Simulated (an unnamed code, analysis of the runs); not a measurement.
# Scatterers in a linear Cu chain, part 4 of 6

Which defect blocks the current most, and in which spin?

unnamed code; DFT LDA, plane waves, PAW; relaxation of a chain's period (the session's first sound run).

So far, conductance of the junction (G₀): step 5 (transmission between the leads, k-mesh 1×1×4, spin collinear) 0.748. Also absolute moment (μB): step 4 (relaxation of the scattering region, k-mesh 1×1×2, spin …) 0.856; step 5 0.880.

### Step 7. Relaxation of the scattering region, k-mesh 1×1×3, spin none

This step: DFT LDA, plane waves, PAW; relaxation of a junction in a chain, ends held (unnamed code).

System of this step: linear Cu chain, one Cu replaced by As. The cell holds 13 atoms: 12 Cu and 1 As. Cell: a = 7.500 Å, b = 7.500 Å, c = 28.559 Å, α = 90.0°, β = 90.0°, γ = 90.0°. Regions: held atoms, 7 atoms (7 Cu); free atoms, 6 atoms (5 Cu and 1 As). Vacuum lies along a and b. The structure's axis is c.

6 atoms at the defect are free to relax, while 7 stay where the perfect chain has them, so that the ends still repeat as a lead.

Contents of input.yaml:

```yaml
crystal:
  lattice:
    - [7.5, 0.0, 0.0]
    - [0.0, 7.5, 0.0]
    - [0.0, 0.0, 28.5585091194]
  atoms:
    - { symbol: Cu, position: [0.5, 0.5, 0.0] }
    - { symbol: Cu, position: [0.5, 0.5, 0.077553362] }
    - { symbol: Cu, position: [0.5, 0.5, 0.155106724] }
    - { symbol: Cu, position: [0.5, 0.5, 0.232660086] }
    - { symbol: Cu, position: [0.5, 0.5, 0.310213448] }
    - { symbol: Cu, position: [0.5, 0.5, 0.38776681] }
    - { symbol: As, position: [0.5, 0.5, 0.461223319] }
    - { symbol: Cu, position: [0.5, 0.5, 0.534679828] }
    - { symbol: Cu, position: [0.5, 0.5, 0.61223319] }
    - { symbol: Cu, position: [0.5, 0.5, 0.689786552] }
    - { symbol: Cu, position: [0.5, 0.5, 0.767339914] }
    - { symbol: Cu, position: [0.5, 0.5, 0.844893276] }
    - { symbol: Cu, position: [0.5, 0.5, 0.922446638] }
kpoints:
  mp_grid: { grid: [1, 1, 3] }
scf:
  occupations: { method: fermi_dirac, width: 0.05 }
hamiltonian:
  xc: lda
relax:
  constraints: [{ sites: [0, 1, 2, 3, 10, 11, 12] }]
  f_tol: 0.03
  max_steps: 40
```

The run is started by

```bash
dft run input.yaml --threads 4 --pin off --max-ram 8192MiB --backend cpu --events-out ev --progress --plain --runs-dir out
```

Numbers of over 12 decimals in the logs are rounded to 6 here.

Log:

```text
[...]
Crystal: 13 atoms, lattice volume = 1606.416 Å³
Basis set: ecut = 420 eV, 31423 PW (Γ)
Bands: 146, of which v1, the nominal top of the filled ones, is band 122 counted from 1 (121 counted from 0)
Symmetry: 8 space group operations
k-points: 2 of 3 (time reversal used)
[...]
SCF iter   1: F=—  HF=-83409.883220 eV  |F-HF|=—  |Δ(HF+E_count)|=         —  Δρ=8.57e-3  dr2=1.58e0  ethr=1.77e-3  ⟨swp⟩=7.5  Hψ=1287  notcnv=0  defer=6
[...]
SCF iter  16: F=-83409.808516 eV  HF=-83409.808532 eV  |F-HF|=1.56e-5  |Δ(HF+E_count)|=   1.51e-6  Δρ=3.23e-5  dr2=1.87e-5  ethr=9.26e-9  ⟨swp⟩=3.0  Hψ=876  notcnv=0
smearing: bands 121 to 122 share 1.333 electrons (they would hold 1.000 with every lower band full and every higher one empty; bands counted from 0; each is filled to between 0.3265 and 0.3468 of a full level; at each k-point the levels lie within 5.1e-11 eV, against a smearing width of 0.0500 eV). The entropy term TS of this state is 0.2171 eV
SCF 1 converged in 16 iterations: F = -83409.808516 eV  dr2 = 1.87e-5
[...]
relax step   1: F+E_penalty+E_count = -83409.80851622 eV  Δ(F+E_penalty+E_count) = +0.000e0 eV  max|allowed force component| = 7.118e-1 eV/Å  Δτ_max = 0.0000 Å  (16 SCF iters, dr2 threshold 2.25e-5 eV, accepted)
[...]
SCF iter   8: F=-83409.831552 eV  HF=-83409.831549 eV  |F-HF|=2.80e-6  |Δ(HF+E_count)|=   2.30e-5  Δρ=2.72e-5  dr2=1.94e-5  ethr=1.30e-8  ⟨swp⟩=3.0  Hψ=1032  notcnv=0
[...]
SCF 2 converged in 8 iterations: F = -83409.831552 eV  dr2 = 1.94e-5
relax step   2: F+E_penalty+E_count = -83409.83155229 eV  Δ(F+E_penalty+E_count) = -2.304e-2 eV  max|allowed force component| = 2.655e-1 eV/Å  Δτ_max = 0.0308 Å  (8 SCF iters, dr2 threshold 3.17e-5 eV, accepted)
SCF iter   1: F=—  HF=-83409.836458 eV  |F-HF|=—  |Δ(HF+E_count)|=         —  Δρ=4.88e-4  dr2=5.20e-3  ethr=2.03e-5  ⟨swp⟩=4.0  Hψ=557  notcnv=0  defer=28
[...]
SCF iter   8: F=-83409.835325 eV  HF=-83409.835322 eV  |F-HF|=2.72e-6  |Δ(HF+E_count)|=   6.67e-6  Δρ=1.16e-5  dr2=3.31e-6  ethr=1.81e-9  ⟨swp⟩=3.0  Hψ=1033  notcnv=0
[...]
SCF 3 converged in 8 iterations: F = -83409.835325 eV  dr2 = 3.31e-6
relax step   3: F+E_penalty+E_count = -83409.83532474 eV  Δ(F+E_penalty+E_count) = -3.772e-3 eV  max|allowed force component| = 2.175e-2 eV/Å  Δτ_max = 0.0172 Å  (8 SCF iters, dr2 threshold 4.40e-6 eV, accepted)
[...]
SCF iter   7: F=-83409.835328 eV  HF=-83409.835328 eV  |F-HF|=2.75e-8  |Δ(HF+E_count)|=   7.49e-9  Δρ=1.26e-6  dr2=3.31e-8  ethr=4.12e-11  ⟨swp⟩=3.0  Hψ=757  notcnv=0
[...]
SCF 4 converged in 7 iterations: F = -83409.835328 eV  dr2 = 3.31e-8
relax step   4: F+E_penalty+E_count = -83409.83532770 eV  Δ(F+E_penalty+E_count) = -2.957e-6 eV  max|allowed force component| = 2.186e-2 eV/Å  Δτ_max = 0.0000 Å  (7 SCF iters, accepted)
SCF converged after 7 iterations
Free energy (F): -83409.835328 eV
[...]
Internal energy: -83409.619787 eV  (E = F + TS)
E sigma→0 (E₀):  -83409.727557 eV
Entropy (-TS):   -0.215541 eV (-16.580 meV/atom)
Fermi energy:    -3.389058 eV
[...]
--- Forces (eV/Å), atoms counted from 1 ---
  atom   1  Cu    -0.00000000     0.00000000     0.08759724
  atom   2  Cu     0.00000000     0.00000000    -0.09805756
  atom   3  Cu    -0.00000000     0.00000000     0.09115096
  atom   4  Cu     0.00000000     0.00000000    -0.15405956
  atom   5  Cu    -0.00000000     0.00000000     0.01463512
  atom   6  Cu     0.00000000     0.00000000    -0.02023839
  atom   7  As     0.00000000     0.00000000     0.00026693
  atom   8  Cu    -0.00000000     0.00000000     0.02185815
  atom   9  Cu     0.00000000     0.00000000    -0.01643693
  atom  10  Cu     0.00000000     0.00000000     0.01369082
  atom  11  Cu    -0.00000000     0.00000000     0.04478007
  atom  12  Cu     0.00000000     0.00000000     0.10278332
  atom  13  Cu     0.00000000     0.00000000    -0.08797994
  max |Σ_I F_I| component: 9.78e-6 eV/Å
--- Relaxed structure (4 steps of the walk, 4 accepted, 0 SCFs on fresh bases) ---
  F+E_penalty+E_count = -83409.83532770 eV   max|allowed force component| = 2.186e-2 eV/Å
  atoms:
    - { symbol: Cu, position: [0.5, 0.5, 0.0] }
    - { symbol: Cu, position: [0.5, 0.5, 0.077553] }
    - { symbol: Cu, position: [0.5, 0.5, 0.155107] }
    - { symbol: Cu, position: [0.5, 0.5, 0.232660] }
    - { symbol: Cu, position: [0.5, 0.5, 0.309934] }
    - { symbol: Cu, position: [0.5, 0.5, 0.386727] }
    - { symbol: As, position: [0.5, 0.5, 0.461543] }
    - { symbol: Cu, position: [0.5, 0.5, 0.536360] }
    - { symbol: Cu, position: [0.5, 0.5, 0.613157] }
    - { symbol: Cu, position: [0.5, 0.5, 0.690450] }
    - { symbol: Cu, position: [0.5, 0.5, 0.767340] }
    - { symbol: Cu, position: [0.5, 0.5, 0.844893] }
    - { symbol: Cu, position: [0.5, 0.5, 0.922447] }
```

Run time: 41 s. Hardware: 4 threads of Arm Neoverse V2, shared host; peak memory 2.1 GiB; 2.7 min of CPU time.

The steps of the relaxation:

| step | energy less that of the first step (eV) | largest force component (eV/Å) |
| --- | --- | --- |
| 1 | 0.0000 | 0.7118 |
| 2 | -0.0230 | 0.2655 |
| 3 | -0.0268 | 0.0217 |
| 4 | -0.0268 | 0.0219 |

The atoms that moved most (Å):

| atom | dx | dy | dz | length |
| --- | --- | --- | --- | --- |
| Cu8 | 0.000 | 0.000 | 0.048 | 0.048 |
| Cu6 | 0.000 | 0.000 | -0.030 | 0.030 |
| Cu9 | 0.000 | 0.000 | 0.026 | 0.026 |
| Cu10 | 0.000 | 0.000 | 0.019 | 0.019 |
| As7 | 0.000 | 0.000 | 0.009 | 0.009 |
| Cu5 | 0.000 | 0.000 | -0.008 | 0.008 |

Numbers from this step:

```
energy at zero smearing : -83409.7276 eV
```

The largest force component on a free atom ends at 0.022 eV/Å, under the limit of 0.03. As ends nearest to Cu at 2.14 Å and Cu at 2.14 Å.

### Step 8. Transmission between the leads, k-mesh 1×1×5, spin none

This step: DFT LDA, plane waves, PAW; transmission of a junction in a chain (unnamed code).

The transmission is computed for this geometry, without spin, unlike the transmission run before.

Contents of input.yaml:

```yaml
crystal:
  lattice:
    - [7.5, 0.0, 0.0]
    - [0.0, 7.5, 0.0]
    - [0.0, 0.0, 28.5585091194]
  atoms:
    - { symbol: Cu, position: [0.5, 0.5, 0.0] }
    - { symbol: Cu, position: [0.5, 0.5, 0.077553362] }
    - { symbol: Cu, position: [0.5, 0.5, 0.155106724] }
    - { symbol: Cu, position: [0.5, 0.5, 0.232660086] }
    - { symbol: Cu, position: [0.5, 0.5, 0.3099338291] }
    - { symbol: Cu, position: [0.5, 0.5, 0.386727431] }
    - { symbol: As, position: [0.5, 0.5, 0.4615430974] }
    - { symbol: Cu, position: [0.5, 0.5, 0.5363603111] }
    - { symbol: Cu, position: [0.5, 0.5, 0.613156922] }
    - { symbol: Cu, position: [0.5, 0.5, 0.6904502344] }
    - { symbol: Cu, position: [0.5, 0.5, 0.767339914] }
    - { symbol: Cu, position: [0.5, 0.5, 0.844893276] }
    - { symbol: Cu, position: [0.5, 0.5, 0.922446638] }
kpoints:
  mp_grid: { grid: [1, 1, 5] }
scf:
  occupations: { method: fermi_dirac, width: 0.05 }
hamiltonian:
  xc: lda
output:
  transmission:
    e_range: [-2, 2]
    de: 0.035
    kmesh: [1, 1]
    reduced_basis: true
    leads: [[12, 0]]
  dos: { projected: true, e_range: [-4, 3] }
  write_potential: true
  write_density: true
  volumetric_format: npy
```

Log:

```text
[...]
Crystal: 13 atoms, lattice volume = 1606.416 Å³
Basis set: ecut = 420 eV, 31423 PW (Γ)
Bands: 146, of which v1, the nominal top of the filled ones, is band 122 counted from 1 (121 counted from 0)
Symmetry: 8 space group operations
[...]
k-points: 3 of 5 (time reversal used)
[...]
SCF iter   1: F=—  HF=-83409.897032 eV  |F-HF|=—  |Δ(HF+E_count)|=         —  Δρ=7.61e-3  dr2=7.23e-1  ethr=1.77e-3  ⟨swp⟩=7.3  Hψ=1859  notcnv=0  defer=9
[...]
SCF iter  20: F=-83409.838822 eV  HF=-83409.838822 eV  |F-HF|=1.41e-8  |Δ(HF+E_count)|=   1.37e-8  Δρ=1.84e-6  dr2=6.70e-8  ethr=4.12e-11  ⟨swp⟩=11.0  Hψ=1580  notcnv=0
[...]
SCF 1 converged in 20 iterations: F = -83409.838822 eV  dr2 = 6.70e-8
[...]
transmission: 36 of 216 steps passed
transmission: 72 of 216 steps passed
[...]
transmission: 216 of 216 steps passed
SCF converged after 20 iterations
Free energy (F): -83409.838822 eV
[...]
Internal energy: -83409.628862 eV  (E = F + TS)
E sigma→0 (E₀):  -83409.733842 eV
Entropy (-TS):   -0.209960 eV (-16.151 meV/atom)
Fermi energy:    -3.389055 eV
[...]
--- Band table (eV) ---
  k-point 0: bands = [... 118 lower, -3.5186, -3.5186, -3.4801, -3.3564, -3.3564, -3.2922, -2.1846, -1.6960, ... 20 higher]
  k-point 1: bands = [... 118 lower, -3.5578, -3.5261, -3.5261, -3.3542, -3.3542, -3.1643, -2.3266, -1.5480, ... 20 higher]
  k-point 2: bands = [... 118 lower, -3.5582, -3.5393, -3.5393, -3.3509, -3.3509, -2.9834, -2.5377, -1.3327, ... 20 higher]
--- Transmission ---
  basis      : 497 plane waves across, 36 finite elements along
  points     : 1, standing for a mesh of 1 x 1
[...]
filled         : 18.4 meV over the level at which it is neutral
    channels       : 1.000000e0 a spin
[...]
junction   : crystal 0 to crystal 0, 1.81 to 28.15 Å
    transmission   : 6.958164e-1 a spin
    error estimate : 5.642913e-5 a spin from the reduction of the transverse basis, at the most 9.980024e-4 at -1.965000 eV
    conductance    : 9.6375e13 S/m² at 300 K (9.7565e13 on every other energy)
[...]
resistance     : 4.8327e-3 Ω µm² beyond half of each lead's own
```

Wall time 69 s (4 threads); peak memory 3.1 GiB; 4.3 min of CPU time.

This step gave:

```
energy at zero smearing                                      : -83409.7338 eV
transmission at the energy nearest the Fermi level, one spin : 0.6958
step of the lead's Hamiltonian                               : 16.9 meV
conductance of the junction                                  : 0.6997 G₀
```

The transmission, one spin by energy, zero at the Fermi level:

| energy (eV) | transmission, one spin |
| --- | --- |
| -2.00 | 0.314 |
| -1.97 | 0.740 |
| -1.90 | 0.500 |
| -1.79 | 0.396 |
| -1.72 | 0.773 |
| -1.69 | 0.163 |
| -1.58 | 0.136 |
| -1.48 | 0.164 |
| -1.37 | 0.266 |
| -1.26 | 1.11 |
| -1.23 | 0.490 |
| -1.20 | 1.18 |
| -1.12 | 0.994 |
| -1.02 | 0.808 |
| -0.92 | 0.669 |
| -0.81 | 0.624 |
| -0.70 | 0.664 |
| -0.60 | 0.742 |
| -0.49 | 0.812 |
| -0.39 | 0.856 |
| -0.28 | 0.873 |
| -0.18 | 0.853 |
| -0.07 | 0.766 |
| -0.01 | 0.696 |
| 0.07 | 0.673 |
| 0.17 | 0.637 |
| 0.28 | 0.602 |
| 0.38 | 0.570 |
| 0.48 | 0.543 |
| 0.59 | 0.520 |
| 0.69 | 0.501 |
| 0.80 | 0.486 |
| 0.91 | 0.474 |
| 1.01 | 0.464 |
| 1.11 | 0.456 |
| 1.22 | 0.448 |
| 1.36 | 0.437 |
| 1.47 | 0.429 |
| 1.57 | 0.420 |
| 1.68 | 0.410 |
| 1.78 | 0.400 |
| 1.89 | 0.389 |
| 1.99 | 0.377 |

Open channels of the lead, one spin against energy, zero at the Fermi level:

| energy (eV) | open channels of the lead, one spin |
| --- | --- |
| -2.000 | 1 |
| -1.895 | 3 |
| -1.790 | 3 |
| -1.685 | 3 |
| -1.615 | 3 |
| -1.510 | 3 |
| -1.405 | 3 |
| -1.300 | 3 |
| -1.195 | 4 |
| -1.090 | 4 |
| -0.985 | 4 |
| -0.915 | 6 |
| -0.810 | 6 |
| -0.705 | 6 |
| -0.600 | 6 |
| -0.495 | 4 |
| -0.390 | 4 |
| -0.285 | 4 |
| -0.215 | 4 |
| -0.110 | 4 |
| -0.005 | 1 |
| 0.100 | 1 |
| 0.205 | 1 |
| 0.310 | 1 |
| 0.415 | 1 |
| 0.485 | 1 |
| 0.590 | 1 |
| 0.695 | 1 |
| 0.800 | 1 |
| 0.905 | 1 |
| 1.010 | 1 |
| 1.115 | 1 |
| 1.185 | 1 |
| 1.290 | 1 |
| 1.395 | 1 |
| 1.500 | 1 |
| 1.605 | 1 |
| 1.710 | 1 |
| 1.815 | 1 |
| 1.885 | 1 |

Projected DOS an atom over height of the atomic layer and energy from the Fermi level. Layers: Cu Cu Cu Cu Cu Cu As Cu Cu Cu Cu Cu Cu (hydrogen named only where alone); broadened by a Gaussian of 0.15 eV, since few k-points sample the long cell.

Ten even steps from '_' (0.0 states/eV) to '@' (10.5 states/eV), each cell a mean:
```
__________________________
__________________________
__________________________
__________________________
__________________________
....________++________....
------..____==____..------
====##--..__..__..--**====
%%**@@**==______--**@@**%%
##%%++@@@@______@@%%++%%##
==++==##@@______@@##==++==
::::--::==______==::--::::
::::....::--__--::....::::
::::::--::@@__@@::--::::::
......::..**__**..::::....
__________..__..__________
__________==__==__________
__________++..++__________
__________::__::__________
__________________________
__________________________
__________________________
```
Columns: height of the atomic layer (Å) from 0 to 26.3; rows upwards: energy from the Fermi level (eV) from -3.98 to 1.47.

The conductance is 0.700 G₀, with 1 channel a spin open in the lead. The lead's Hamiltonian steps by 16.9 meV, which the program lets pass, though it counts in the error estimate.

### Step 9. Landauer integrals

This step: Landauer integrals over the computed T(E), interpolated linearly between its energies (analysis of the runs above).

This step gave:

* conductance at 300 K, interpolated from T(E): 0.6998 G₀
* thermopower at 300 K: 5.854 μV/K
* Lorenz number over L0: 1.023

T(E) held rigid; rough near sharp steps of T(E). The conductance at 300 K by shift of the leads' level:

| shift of the leads' level (eV) | conductance at 300 K (G₀) |
| --- | --- |
| -1.65 | 0.211 |
| -1.55 | 0.146 |
| -1.40 | 0.248 |
| -1.30 | 0.601 |
| -1.20 | 0.933 |
| -1.10 | 0.945 |
| -0.95 | 0.715 |
| -0.85 | 0.640 |
| -0.75 | 0.646 |
| -0.65 | 0.705 |
| -0.50 | 0.806 |
| -0.40 | 0.850 |
| -0.30 | 0.868 |
| -0.15 | 0.829 |
| -0.05 | 0.736 |
| 0.05 | 0.678 |
| 0.15 | 0.644 |
| 0.30 | 0.594 |
| 0.40 | 0.565 |
| 0.50 | 0.540 |
| 0.65 | 0.509 |
| 0.75 | 0.493 |
| 0.85 | 0.481 |
| 0.95 | 0.470 |
| 1.10 | 0.457 |
| 1.20 | 0.449 |
| 1.30 | 0.442 |
| 1.40 | 0.434 |
| 1.55 | 0.421 |
| 1.65 | 0.412 |

T(E) held rigid; rough near sharp steps of T(E). Table of thermopower at 300 K by shift of the leads' level:

| shift of the leads' level (eV) | thermopower at 300 K (μV/K) |
| --- | --- |
| -1.65 | 79.8 |
| -1.55 | -3.78 |
| -1.40 | -52.2 |
| -1.30 | -55.7 |
| -1.20 | -19.2 |
| -1.10 | 10.9 |
| -0.95 | 11.8 |
| -0.85 | 3.79 |
| -0.75 | -4.26 |
| -0.65 | -7.23 |
| -0.50 | -5.02 |
| -0.40 | -2.71 |
| -0.30 | -0.316 |
| -0.15 | 5.87 |
| -0.05 | 8.84 |
| 0.05 | 4.21 |
| 0.15 | 3.90 |
| 0.30 | 3.83 |
| 0.40 | 3.54 |
| 0.50 | 3.15 |
| 0.65 | 2.50 |
| 0.75 | 2.10 |
| 0.85 | 1.76 |
| 0.95 | 1.51 |
| 1.10 | 1.29 |
| 1.20 | 1.24 |
| 1.30 | 1.27 |
| 1.40 | 1.35 |
| 1.55 | 1.53 |
| 1.65 | 1.67 |

The two levels move by half the bias each and T(E) is held rigid. Current from the zero-bias T(E) against bias:

| bias (V) | current from the zero-bias T(E) (μA) |
| --- | --- |
| 0.000 | 0 |
| 0.100 | 5.44 |
| 0.200 | 11.0 |
| 0.300 | 16.6 |
| 0.400 | 22.4 |
| 0.500 | 28.1 |
| 0.600 | 33.8 |
| 0.700 | 39.4 |
| 0.800 | 45.0 |
| 0.900 | 50.4 |
| 1.000 | 55.7 |
| 1.100 | 60.8 |
| 1.200 | 65.8 |
| 1.300 | 70.6 |
| 1.400 | 75.2 |
| 1.500 | 79.7 |
| 1.600 | 84.0 |
| 1.700 | 88.4 |
| 1.800 | 92.7 |
| 1.900 | 97.2 |
| 2.000 | 102 |

The thermopower is 5.85 μV/K. The Lorenz ratio is 1.02, where the Wiedemann-Franz law gives 1. Moving the level by up to 0.1 eV either way gives 3.9 to 8.8 μV/K.

[end of part 4 of 6]

[Logs are printed without paths, hosts, clocks, repeated set-up lines and the standing remarks that a program may print on its own settings, such as how far it seeks lower states.]

[Hosts, paths, dates, database ids (printed as entryN), source tags and the programs' standing remarks are cut or masked in the printed files.]
